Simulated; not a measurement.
# Offsets and T(E) for GaSb/InP, part 4 of 5

Is the second crystal in GaSb/InP a barrier for electrons, for holes, or both? The lead is GaSb zinc blende(111) and the layer set into it InP zinc blende(111), on a common net of side 4.398 Å (+0.0 % and +4.4 % against typed lattice constants near PBE's). Layer spacings come from each crystal relaxed along the normal on that net, and the joins take bond lengths estimated from both crystals. The first steps treat the bulk crystals alone. r2SCAN has lattice constants of its own, so the true strain differs.

r2SCAN DFT, plane waves, PAW files (the session's first sound run).

So far. Step 6 (T(E) of the stack, stack GaSb 10 / InP 2, barrier …): At the listed wavevectors the lead's channels close after +0.06 eV and open again at +0.31 eV (grid energies). At +0.51 eV, 0.2 eV over the upper of these grid energies, the mean transmission is 0.88, and at -0.14 eV it is 1.3. In the worse lead the potential repeats within 19 meV, which the program lets pass.

### 8. T(E) of the stack, stack GaSb 10 / InP 6, barrier thickness 10.25 Å

Level of this step: r2SCAN DFT, plane waves, PAW files; ballistic transmission by layer matching, the first crystal as both leads.

System of this step: GaSb (10) / InP (6). The cell holds 16 atoms: 5 Sb, 5 Ga, 3 P and 3 In. Its edges and angles: a = 4.398 Å, b = 4.398 Å, c = 27.621 Å, α = 85.4°, β = 94.6°, γ = 120.0°. Regions: 0: GaSb, 10 atoms (5 Sb and 5 Ga); 1: InP, 6 atoms (3 P and 3 In). The structure's axis is c.

A thicker layer on the same net, with the same lead.

input.yaml

```yaml
crystal:
  lattice:
    - [4.398, 0.0, 0.0]
    - [-2.199, 3.8087797258, 0.0]
    - [-2.199, 1.2695932419, 27.5045351533]
  atoms:
    - { symbol: Sb, position: [0.0, 0.0, 0.0] }
    - { symbol: Ga, position: [0.3437143072, 0.6562856928, 0.0311429217] }
    - { symbol: Sb, position: [0.3759045522, 0.6240954478, 0.1277136565] }
    - { symbol: Ga, position: [0.7196188594, 0.2803811406, 0.1588565782] }
    - { symbol: Sb, position: [0.7518091043, 0.2481908957, 0.255427313] }
    - { symbol: Ga, position: [0.0955234116, -0.0955234116, 0.2865702347] }
    - { symbol: Sb, position: [0.1277136565, -0.1277136565, 0.3831409695] }
    - { symbol: Ga, position: [0.4714279637, 0.5285720363, 0.4142838912] }
    - { symbol: Sb, position: [0.5036182087, 0.4963817913, 0.510854626] }
    - { symbol: Ga, position: [0.8473325159, 0.1526674841, 0.5419975477] }
    - { symbol: P, position: [0.8758173493, 0.1241826507, 0.627452048] }
    - { symbol: In, position: [0.2182283495, -0.2182283495, 0.6546850484] }
    - { symbol: P, position: [0.2493097624, -0.2493097624, 0.7479292871] }
    - { symbol: In, position: [0.5917207625, 0.4082792375, 0.7751622875] }
    - { symbol: P, position: [0.6228021754, 0.3771978246, 0.8684065263] }
    - { symbol: In, position: [0.9652131756, 0.0347868244, 0.8956395267] }
kpoints:
  mp_grid: { grid: [6, 6, 1] }
scf:
  occupations: { method: fermi_dirac, width: 0.02585 }
  max_iter: 120
hamiltonian:
  xc: r2scan
output:
  eigenvalues: true
  dos: { projected: true, e_range: [-5, 7], de: 0.05 }
  transmission:
    leads: [[4, 6]]
    kpoints: [[0.0, 0.0], [-0.0208, 0.0104]]
    e_range: [-1.59, 2.11]
    de: 0.05
  write_potential: true
  write_density: true
  volumetric_format: npy
checkpoint:
  write: b6.run
  compress: false
  write_wavefunctions: false
```

The run is started by

```
$ dft run input.yaml --threads 4 --pin off --max-ram 10240MiB --backend cpu --events-out ev --progress --plain --runs-dir out
```

Numbers of over 12 decimals in the logs are rounded to 6 here.

Log:

```text
[...]
Crystal: 16 atoms, lattice volume = 460.729 Å³
Basis set: ecut = 500 eV, 11555 PW (Γ), exchange–correlation on 144×144×864 points (64 copies of the dense FFT grid, shifted against one another)
Bands: 117, of which v1, the nominal top of the filled ones, is band 97 counted from 1 (96 counted from 0)
Symmetry: 2 space group operations
k-points: 13 of 36 (time reversal used)
[...]
k-point 2: bands = [... 93 lower, 5.3019, 5.6613, 5.8975, 5.9173, 7.8624, 8.1494, 8.3091, 8.5085, ... 16 higher]
  k-point 12: bands = [... 93 lower, 5.1374, 5.3980, 5.6730, 5.7085, 7.6998, 8.0125, 8.1454, 8.2756, ... 16 higher]
--- Transmission ---
  basis      : 169 plane waves across, 38 finite elements along
  points     : 2, as listed
[...]
channels       : 1.000000e0 a spin
[...]
junction   : crystal 0 to crystal 0, 8.78 to 32.77 Å
    transmission   : 4.144409e-1 a spin
[...]
[key lines of the parts left out:]
SCF converged after 9 iterations
Free energy (F): -70564.123150 eV
Fermi energy:    6.852210 eV
```

The job ended after 62 s (4 threads of Arm Neoverse V2, shared host; peak memory 2.7 GiB; 4 min of CPU time).

One spin. The transmission, mean over the listed wavevectors by energy, zero at the Fermi level:

| energy (eV) | transmission, mean over the listed wavevectors |
| --- | --- |
| -1.59 | 0.926 |
| -1.49 | 0.931 |
| -1.39 | 0.930 |
| -1.29 | 0.940 |
| -1.19 | 2.18 |
| -1.09 | 1.16 |
| -0.99 | 1.01 |
| -0.89 | 0.973 |
| -0.79 | 0.962 |
| -0.69 | 0.956 |
| -0.59 | 0.949 |
| -0.49 | 0.936 |
| -0.39 | 0.913 |
| -0.29 | 0.874 |
| -0.19 | 0.777 |
| -0.09 | 0.822 |
| 0.01 | 0.414 |
| 0.11 | 0.0675 |
| 0.21 | 0 |
| 0.31 | 0 |
| 0.36 | 0.326 |
| 0.41 | 0.294 |
| 0.51 | 0.391 |
| 0.56 | 0.459 |
| 0.61 | 0.448 |
| 0.71 | 0.398 |
| 0.81 | 0.342 |
| 0.91 | 0.286 |
| 1.01 | 0.224 |
| 1.11 | 0.132 |
| 1.21 | 0 |
| 1.31 | 0 |
| 1.41 | 0 |
| 1.51 | 0 |
| 1.61 | 0 |
| 1.71 | 0 |
| 1.81 | 0 |
| 1.91 | 0 |
| 2.01 | 0 |
| 2.11 | 0 |

At the listed wavevectors the lead's channels close after +0.11 eV and open again at +0.36 eV (grid energies). At +0.56 eV, 0.2 eV over the upper of these grid energies, the mean transmission is 0.46, and at -0.09 eV it is 0.82. In the worse lead the potential repeats within 24 meV, which the program lets pass.

### 9. Comparing the runs

Times are for 4 threads of Arm Neoverse V2, shared host. Results by setting:

| no. | barrier thickness (Å) | potential step in the lower lead (meV) | time | memory (GiB) |
| --- | --- | --- | --- | --- |
| 1 | 3.62 | 18.9 | 27 s | 1.8 |
| 2 | 6.93 | 21.6 | 49 s | 2.3 |
| 3 | 10.25 | 23.5 | 62 s | 2.7 |

The runs together. Table of transmission, mean over the listed wavevectors by energy, zero at the Fermi level:

| energy (eV) | 3.62 | 6.93 | 10.25 |
| --- | --- | --- | --- |
| -1.390 | 0.965 | 0.827 | 0.930 |
| -1.190 | 1.07 | 1.00 | 2.18 |
| -0.990 | 1.30 | 1.06 | 1.01 |
| -0.790 | 1.49 | 1.08 | 0.962 |
| -0.640 | 1.60 | 1.08 | 0.953 |
| -0.590 | 1.63 | 1.08 | 0.949 |
| -0.390 | 1.71 | 1.06 | 0.913 |
| -0.340 | 1.71 | 1.04 | 0.896 |
| -0.190 | 1.32 | 0.685 | 0.777 |
| -0.090 | 1.31 | 0.926 | 0.822 |
| 0.010 | 0.879 | 0.521 | 0.414 |
| 0.210 | 0 | 0 | 0 |
| 0.410 | 0.292 | 0.287 | 0.294 |
| 0.560 | 0.944 | 0.458 | 0.459 |
| 0.610 | 0.984 | 0.482 | 0.448 |
| 0.810 | 1.04 | 0.585 | 0.342 |
| 1.010 | 0.885 | 0.590 | 0.224 |
| 1.210 | 0 | 0 | 0 |
| 1.410 | 0 | 0 | 0 |
| 1.610 | 0 | 0 | 0 |
| 1.810 | 0 | 0 | 0 |
| 2.010 | 0 | 0 | 0 |

### 10. Aligning the bands

This step: Band offsets by the line-up of averaged potentials, r2SCAN DFT, plane waves, PAW files.

The middles of both crystals in the thickest stack are taken as bulk-like. The averaged potential there ties each bulk run's band edges to one scale.

align.yaml

```yaml
offset:
  left: { bulk: { run: GaSb.run }, window: [4.874, 10.627], period: 3.5127 }
  right: { bulk: { run: InP.run }, window: [19.845, 23.261], period: 3.3137 }
  interface: { run: b6.run, axis: 3 }
```

The run is started by

```
$ dft align-bands align.yaml -- --threads 4 --pin off
```

Log:

```text
valence offset -0.692 eV, conduction offset -0.505 eV (right less left)
  left: levels by r2scan on the potential of r2scan; from 4.87 to 10.63 Å its average varies by 0.0216 eV and climbs by +0.0216; the bulk's density to 0.00 %
  right: levels by r2scan on the potential of r2scan; from 19.84 to 23.26 Å its average varies by 0.0097 eV and climbs by +0.0007; the bulk's density to 0.00 %
  line-up -1.2063 eV
```

It took 0.07 s on 4 threads.

This step gave:

```yaml
valence_band_offset: -0.6921 eV
conduction_band_offset: -0.5052 eV
line_up_of_the_mean_potentials: -1.206 eV
climb_of_the_potential_across_the_left_window: 0.02158 eV
climb_of_the_potential_across_the_right_window: 6.60e-4 eV
```

The valence offset is -0.69 eV. Inside the windows the averaged potential varies by 0.022 eV at most, within the program's limit of 0.03 eV. By hand: the valence edge lies +2.294 eV from the mean potential in the first crystal and +2.808 eV in the second, and the means differ by -1.206 eV across the join, so the offset is (+2.808) − (+2.294) + (-1.206) = -0.692 eV.

### 11. The alignment as a diagram

This step: Band alignment, r2SCAN DFT, plane waves, PAW files.

No new run: the edges on one scale.

Band alignment, in eV, zero at the valence edge of the left side:

|  | conduction bottom | valence top |
| --- | --- | --- |
| GaSb (r2SCAN) | 0.18 | 0.00 |
| InP (r2SCAN) | -0.32 | -0.69 |

### 12. Relaxing the interfaces

This step: r2SCAN DFT, plane waves, PAW files.

The stack is relaxed at a fixed cell, since the spacings at the joins were only estimated. The total length stays as laid. The atoms in the middle of the lead are held.

Changes to input.yaml since step 8:

```diff
@@ -25,3 +25,3 @@
 scf:
-  occupations: { method: fermi_dirac, width: 0.02585 }
+  occupations: { method: fixed }
   max_iter: 120
@@ -29,16 +29,7 @@
   xc: r2scan
+relax:
+  f_tol: 0.03
+  max_steps: 40
+  constraints: [{ sites: [2, 3, 4, 5, 6, 7] }]
 output:
-  eigenvalues: true
-  dos: { projected: true, e_range: [-5, 7], de: 0.05 }
-  transmission:
-    leads: [[4, 6]]
-    kpoints: [[0.0, 0.0], [-0.0208, 0.0104]]
-    e_range: [-1.59, 2.11]
-    de: 0.05
-  write_potential: true
-  write_density: true
-  volumetric_format: npy
-checkpoint:
-  write: b6.run
-  compress: false
-  write_wavefunctions: false
+  forces: true
```

The run is started by

```
$ dft run input.yaml --threads 4 --pin off --max-ram 10240MiB --backend cpu --events-out ev --progress --plain --runs-dir out
```

Log:

```text
[...]
Crystal: 16 atoms, lattice volume = 460.729 Å³
Basis set: ecut = 500 eV, 11555 PW (Γ), exchange–correlation on 144×144×864 points (64 copies of the dense FFT grid, shifted against one another)
Bands: 117, of which v1, the nominal top of the filled ones, is band 97 counted from 1 (96 counted from 0)
Symmetry: 2 space group operations
k-points: 13 of 36 (time reversal used)
[...]
SCF iter   1: F=—  HF=-70564.091350 eV  |F-HF|=—  |Δ(HF+E_count)|=         —  Δρ=7.40e-3  dr2=2.35e-1  dr2_τ=3.79e-2  ethr=1.77e-3  ⟨swp⟩=5.2  Hψ=4875  notcnv=0  defer=215
[...]
SCF iter   7: F=-70564.122885 eV  HF=-70564.122886 eV  |F-HF|=7.44e-7  |Δ(HF+E_count)|=   5.42e-6  Δρ=3.96e-5  dr2=1.44e-5  dr2_τ=1.86e-7  ethr=1.16e-8  ⟨swp⟩=3.0  Hψ=4732  notcnv=0
SCF 1 converged in 7 iterations: F = -70564.122885 eV  dr2 = 1.44e-5
[...]
relax step   1: F+E_penalty+E_count = -70564.12288534 eV  Δ(F+E_penalty+E_count) = +0.000e0 eV  max|allowed force component| = 1.210e-1 eV/Å  Δτ_max = 0.0000 Å  (7 SCF iters, dr2 threshold 2.25e-5 eV, accepted)
[...]
SCF iter   8: F=-70564.099436 eV  HF=-70564.099436 eV  |F-HF|=3.31e-7  |Δ(HF+E_count)|=   5.52e-7  Δρ=7.42e-6  dr2=7.20e-7  dr2_τ=1.10e-8  ethr=4.71e-10  ⟨swp⟩=3.9  Hψ=5424  notcnv=0
SCF 2 converged in 8 iterations: F = -70564.099436 eV  dr2 = 7.20e-7
relax step   2: F+E_penalty+E_count = -70564.09943603 eV  Δ(F+E_penalty+E_count) = +2.345e-2 eV  max|allowed force component| = 5.740e-1 eV/Å  Δτ_max = 0.0926 Å  (8 SCF iters, dr2 threshold 9.14e-7 eV, rejected (line search))
SCF iter   1: F=—  HF=-70563.939381 eV  |F-HF|=—  |Δ(HF+E_count)|=         —  Δρ=2.46e-3  dr2=2.95e-2  dr2_τ=1.85e-1  ethr=1.25e-4  ⟨swp⟩=5.3  Hψ=3474  notcnv=0  defer=233
[...]
SCF iter   9: F=-70564.126312 eV  HF=-70564.126312 eV  |F-HF|=5.17e-9  |Δ(HF+E_count)|=   1.50e-7  Δρ=2.04e-6  dr2=3.08e-8  dr2_τ=6.17e-10  ethr=5.15e-11  ⟨swp⟩=5.0  Hψ=5346  notcnv=0
SCF 3 converged in 9 iterations: F = -70564.126312 eV  dr2 = 3.08e-8
relax step   3: F+E_penalty+E_count = -70564.12631231 eV  Δ(F+E_penalty+E_count) = -3.427e-3 eV  max|allowed force component| = 3.753e-2 eV/Å  Δτ_max = 0.0330 Å  (9 SCF iters, accepted)
SCF iter   1: F=—  HF=-70564.125711 eV  |F-HF|=—  |Δ(HF+E_count)|=         —  Δρ=1.66e-4  dr2=2.06e-4  dr2_τ=7.04e-4  ethr=4.56e-7  ⟨swp⟩=3.5  Hψ=3052  notcnv=0  defer=234
[...]
SCF iter   7: F=-70564.126440 eV  HF=-70564.126440 eV  |F-HF|=9.26e-9  |Δ(HF+E_count)|=   1.89e-9  Δρ=1.22e-6  dr2=2.21e-8  dr2_τ=1.89e-10  ethr=5.15e-11  ⟨swp⟩=4.2  Hψ=4643  notcnv=0
SCF 4 converged in 7 iterations: F = -70564.126440 eV  dr2 = 2.21e-8
relax step   4: F+E_penalty+E_count = -70564.12643998 eV  Δ(F+E_penalty+E_count) = -1.277e-4 eV  max|allowed force component| = 1.297e-2 eV/Å  Δτ_max = 0.0051 Å  (7 SCF iters, accepted)
[...]
SCF iter   2: F=-70564.126440 eV  HF=-70564.126440 eV  |F-HF|=1.72e-9  |Δ(HF+E_count)|=   2.88e-9  Δρ=7.52e-7  dr2=7.50e-9  dr2_τ=5.19e-11  ethr=1.14e-11  ⟨swp⟩=4.1  Hψ=3675  notcnv=0
SCF 5 converged in 2 iterations: F = -70564.126440 eV  dr2 = 7.50e-9
SCF converged after 2 iterations
Free energy (F): -70564.126440 eV
[...]
Internal energy: -70564.126440 eV  (E = F + TS)
E sigma→0 (E₀):  -70564.126440 eV
Fermi energy:    6.772636 eV
[...]
--- Forces (eV/Å), atoms counted from 1 ---
  atom   1  Sb     0.00000566    -0.00000327     0.00328778
  atom   2  Ga    -0.00000440     0.00000254    -0.00361078
  atom   3  Sb    -0.00009818     0.00005669     0.00556540
  atom   4  Ga     0.00014977    -0.00008647    -0.00327543
  atom   5  Sb    -0.00021655     0.00012502    -0.00330153
  atom   6  Ga     0.00009324    -0.00005383     0.00999516
  atom   7  Sb     0.00022665    -0.00013086    -0.01575243
  atom   8  Ga    -0.00014940     0.00008625     0.00747879
  atom   9  Sb     0.00002867    -0.00001655     0.00095232
  atom  10  Ga    -0.00001308     0.00000755     0.00166465
  atom  11  P     -0.00003036     0.00001753    -0.00253046
  atom  12  In     0.00001474    -0.00000851     0.00628205
  atom  13  P     -0.00000642     0.00000371    -0.00568980
  atom  14  In    -0.00000069     0.00000040    -0.00224280
  atom  15  P      0.00002903    -0.00001676    -0.01176574
  atom  16  In    -0.00002841     0.00001640     0.01296901
  max |Σ_I F_I| component: 2.62e-5 eV/Å
--- Relaxed structure (4 steps of the walk, 3 accepted, 0 SCFs on fresh bases) ---
  F+E_penalty+E_count = -70564.12643998 eV   max|allowed force component| = 1.297e-2 eV/Å
  atoms:
    - { symbol: Sb, position: [9.836962090908623e-6, -9.836962090830603e-6, 3.539771645287047e-5] }
    - { symbol: Ga, position: [0.343710, 0.656290, 0.031137] }
    - { symbol: Sb, position: [0.375905, 0.624095, 0.127714] }
    - { symbol: Ga, position: [0.719619, 0.2803811406, 0.1588565782] }
    - { symbol: Sb, position: [0.751809, 0.248191, 0.255427313] }
    - { symbol: Ga, position: [0.095523, -0.095523, 0.2865702347] }
    - { symbol: Sb, position: [0.127714, -0.127714, 0.383141] }
    - { symbol: Ga, position: [0.471428, 0.528572, 0.4142838912] }
    - { symbol: Sb, position: [0.503539, 0.496461, 0.510689] }
    - { symbol: Ga, position: [0.847367, 0.152633, 0.542166] }
    - { symbol: P, position: [0.876069, 0.123931, 0.628213] }
    - { symbol: In, position: [0.218577, -0.218577, 0.655741] }
    - { symbol: P, position: [0.249646, -0.249646, 0.749027] }
    - { symbol: In, position: [0.592049, 0.407951, 0.776233] }
    - { symbol: P, position: [0.623166, 0.376834, 0.869566] }
    - { symbol: In, position: [0.965535, 0.034465, 0.896652] }
```

It took 2.2 min on 4 threads; peak memory 2.7 GiB.

The steps of the relaxation:

| step | energy less that of the first step (eV) | largest force component (eV/Å) |
| --- | --- | --- |
| 1 | 0.0000 | 0.1210 |
| 2 | 0.0234 | 0.5740 |
| 3 | -0.0034 | 0.0375 |
| 4 | -0.0036 | 0.0130 |

Relaxation step 2 was tried and not accepted.

The atoms that moved most (Å):

| atom | dx | dy | dz | length |
| --- | --- | --- | --- | --- |
| P15 | 0.000 | 0.000 | 0.032 | 0.032 |
| P13 | 0.000 | 0.000 | 0.030 | 0.030 |
| In14 | 0.000 | 0.000 | 0.029 | 0.029 |
| In12 | 0.000 | 0.000 | 0.029 | 0.029 |
| In16 | 0.000 | 0.000 | 0.028 | 0.028 |
| P11 | 0.000 | 0.000 | 0.021 | 0.021 |

Final coordinates:

```cif
data_structure
_symmetry_space_group_name_H-M 'P 1'
_symmetry_Int_Tables_number 1
_cell_length_a 4.3980
_cell_length_b 4.3980
_cell_length_c 27.6215
_cell_angle_alpha 85.434
_cell_angle_beta 94.566
_cell_angle_gamma 120.000
_cell_volume 460.73
loop_
_atom_site_label
_atom_site_type_symbol
_atom_site_fract_x
_atom_site_fract_y
_atom_site_fract_z
_atom_site_occupancy
Sb1 Sb 0.00001 0.99999 0.00004 1
Ga2 Ga 0.34371 0.65629 0.03114 1
Sb3 Sb 0.37590 0.62410 0.12771 1
Ga4 Ga 0.71962 0.28038 0.15886 1
Sb5 Sb 0.75181 0.24819 0.25543 1
Ga6 Ga 0.09552 0.90448 0.28657 1
Sb7 Sb 0.12771 0.87229 0.38314 1
Ga8 Ga 0.47143 0.52857 0.41428 1
Sb9 Sb 0.50354 0.49646 0.51069 1
Ga10 Ga 0.84737 0.15263 0.54217 1
P11 P 0.87607 0.12393 0.62821 1
In12 In 0.21858 0.78142 0.65574 1
P13 P 0.24965 0.75035 0.74903 1
In14 In 0.59205 0.40795 0.77623 1
P15 P 0.62317 0.37683 0.86957 1
In16 In 0.96553 0.03447 0.89665 1
```

This step gave:

- free energy: -70564.1264 eV
- Fermi energy: 6.773 eV

The largest force component on a free atom ends at 0.013 eV/Å.

### 13. T(E) with relaxed joins, stack GaSb 10 / InP 6, barrier thickness 10.25 Å

This step: r2SCAN DFT, plane waves, PAW files; ballistic transmission by layer matching, the first crystal as both leads.

T(E) again on the relaxed positions.

input.yaml

```yaml
crystal:
  lattice:
    - [4.398, 0.0, 0.0]
    - [-2.199, 3.8087797258, 0.0]
    - [-2.199, 1.2695932419, 27.5045351533]
  atoms:
    - { symbol: Sb, position: [9.837e-06, -9.837e-06, 3.53977e-05] }
    - { symbol: Ga, position: [0.3437102737, 0.6562897263, 0.0311365354] }
    - { symbol: Sb, position: [0.3759045522, 0.6240954478, 0.1277136565] }
    - { symbol: Ga, position: [0.7196188594, 0.2803811406, 0.1588565782] }
    - { symbol: Sb, position: [0.7518091043, 0.2481908957, 0.255427313] }
    - { symbol: Ga, position: [0.0955234116, -0.0955234116, 0.2865702347] }
    - { symbol: Sb, position: [0.1277136565, -0.1277136565, 0.3831409695] }
    - { symbol: Ga, position: [0.4714279637, 0.5285720363, 0.4142838912] }
    - { symbol: Sb, position: [0.5035392958, 0.4964607042, 0.5106888388] }
    - { symbol: Ga, position: [0.8473669364, 0.1526330636, 0.5421657424] }
    - { symbol: P, position: [0.8760690242, 0.1239309758, 0.6282127946] }
    - { symbol: In, position: [0.2185768012, -0.2185768012, 0.6557409746] }
    - { symbol: P, position: [0.2496456891, -0.2496456891, 0.7490266115] }
    - { symbol: In, position: [0.5920486589, 0.4079513411, 0.7762334588] }
    - { symbol: P, position: [0.6231664812, 0.3768335188, 0.8695660917] }
    - { symbol: In, position: [0.9655348906, 0.0344651094, 0.8966519258] }
kpoints:
  mp_grid: { grid: [6, 6, 1] }
scf:
  occupations: { method: fermi_dirac, width: 0.02585 }
  max_iter: 120
hamiltonian:
  xc: r2scan
output:
  eigenvalues: true
  dos: null
  transmission:
    leads: [[4, 6]]
    kpoints: [[0.0, 0.0], [-0.0208, 0.0104]]
    e_range: [-1.59, 2.11]
    de: 0.05
  write_potential: true
  write_density: true
  volumetric_format: npy
checkpoint:
  write: relaxed.run
  compress: false
  write_wavefunctions: false
```

Log:

```text
[...]
Crystal: 16 atoms, lattice volume = 460.729 Å³
Basis set: ecut = 500 eV, 11555 PW (Γ), exchange–correlation on 144×144×864 points (64 copies of the dense FFT grid, shifted against one another)
Bands: 117, of which v1, the nominal top of the filled ones, is band 97 counted from 1 (96 counted from 0)
Symmetry: 2 space group operations
[...]
k-points: 13 of 36 (time reversal used)
[...]
SCF iter   1: F=—  HF=-70564.094392 eV  |F-HF|=—  |Δ(HF+E_count)|=         —  Δρ=7.42e-3  dr2=2.27e-1  dr2_τ=3.78e-2  ethr=1.77e-3  ⟨swp⟩=7.2  Hψ=6267  notcnv=0  defer=4
[...]
SCF iter   9: F=-70564.126630 eV  HF=-70564.126630 eV  |F-HF|=2.88e-9  |Δ(HF+E_count)|=   2.80e-8  Δρ=2.39e-6  dr2=2.72e-8  dr2_τ=1.06e-9  ethr=5.15e-11  ⟨swp⟩=11.1  Hψ=5745  notcnv=0
SCF 1 converged in 9 iterations: F = -70564.126630 eV  dr2 = 2.72e-8
[...]
transmission: 13 of 76 steps passed
transmission: 21 of 76 steps passed
[...]
transmission: 76 of 76 steps passed
SCF converged after 9 iterations
Free energy (F): -70564.126630 eV
[...]
Internal energy: -70564.125889 eV  (E = F + TS)
E sigma→0 (E₀):  -70564.126260 eV
Entropy (-TS):   -0.000741 eV (-0.046 meV/atom)
Fermi energy:    6.859012 eV
[...]
--- Band table (eV; the first three rows and the last of 13) ---
  k-point 0: bands = [... 93 lower, 6.5298, 6.6272, 6.7704, 6.7704, 6.9288, 7.1415, 7.3278, 7.3885, ... 16 higher]
  k-point 1: bands = [... 93 lower, 5.9222, 6.1934, 6.3406, 6.4538, 8.1298, 8.2393, 8.3381, 8.5410, ... 16 higher]
  k-point 2: bands = [... 93 lower, 5.2988, 5.6590, 5.8979, 5.9111, 7.8620, 8.1603, 8.3130, 8.5103, ... 16 higher]
  k-point 12: bands = [... 93 lower, 5.1372, 5.3952, 5.6738, 5.7022, 7.6991, 8.0341, 8.1434, 8.2712, ... 16 higher]
--- Transmission ---
  basis      : 169 plane waves across, 38 finite elements along
  points     : 2, as listed
[...]
channels       : 1.000000e0 a spin
[...]
junction   : crystal 0 to crystal 0, 8.78 to 32.77 Å
    transmission   : 3.780496e-1 a spin
[...]
```

Run time: 65 s. Hardware: 4 threads; peak memory 2.7 GiB; 4.2 min of CPU time.

This step gave:

| Quantity | Value |
| --- | --- |
| free energy | -70564.1266 eV |
| Fermi energy | 6.859 eV |
| potential step in the lower lead | 19.2 meV |

One spin. The transmission, mean over the listed wavevectors by energy, zero at the Fermi level:

| energy (eV) | transmission, mean over the listed wavevectors |
| --- | --- |
| -1.59 | 0.473 |
| -1.44 | 0.945 |
| -1.34 | 0.948 |
| -1.19 | 2.44 |
| -1.09 | 1.22 |
| -0.94 | 1.00 |
| -0.84 | 0.976 |
| -0.69 | 0.957 |
| -0.59 | 0.945 |
| -0.44 | 0.916 |
| -0.29 | 0.857 |
| -0.19 | 0.705 |
| -0.09 | 0.785 |
| -0.04 | 0.511 |
| 0.01 | 0.378 |
| 0.06 | 0.244 |
| 0.21 | 0 |
| 0.31 | 0.205 |
| 0.46 | 0.273 |
| 0.56 | 0.504 |
| 0.71 | 0.420 |
| 0.81 | 0.357 |
| 0.96 | 0.260 |
| 1.11 | 0.113 |
| 1.21 | 0 |
| 1.36 | 0 |
| 1.46 | 0 |
| 1.61 | 0 |
| 1.71 | 0 |
| 1.86 | 0 |
| 1.96 | 0 |
| 2.11 | 0 |

At the listed wavevectors the lead's channels close after +0.11 eV and open again at +0.31 eV (grid energies). At +0.51 eV, 0.2 eV over the upper of these grid energies, the mean transmission is 0.48, and at -0.09 eV it is 0.78. In the worse lead the potential repeats within 19 meV, which the program lets pass.

(Part 4 of 5 ends here.)

[Logs are printed without paths, hosts, clocks, repeated set-up lines and the standing remarks that a program may print on its own settings, such as how far it seeks lower states.]

[Hosts, paths, dates, database ids (printed as entryN), source tags and the programs' standing remarks are cut or masked in the printed files.]
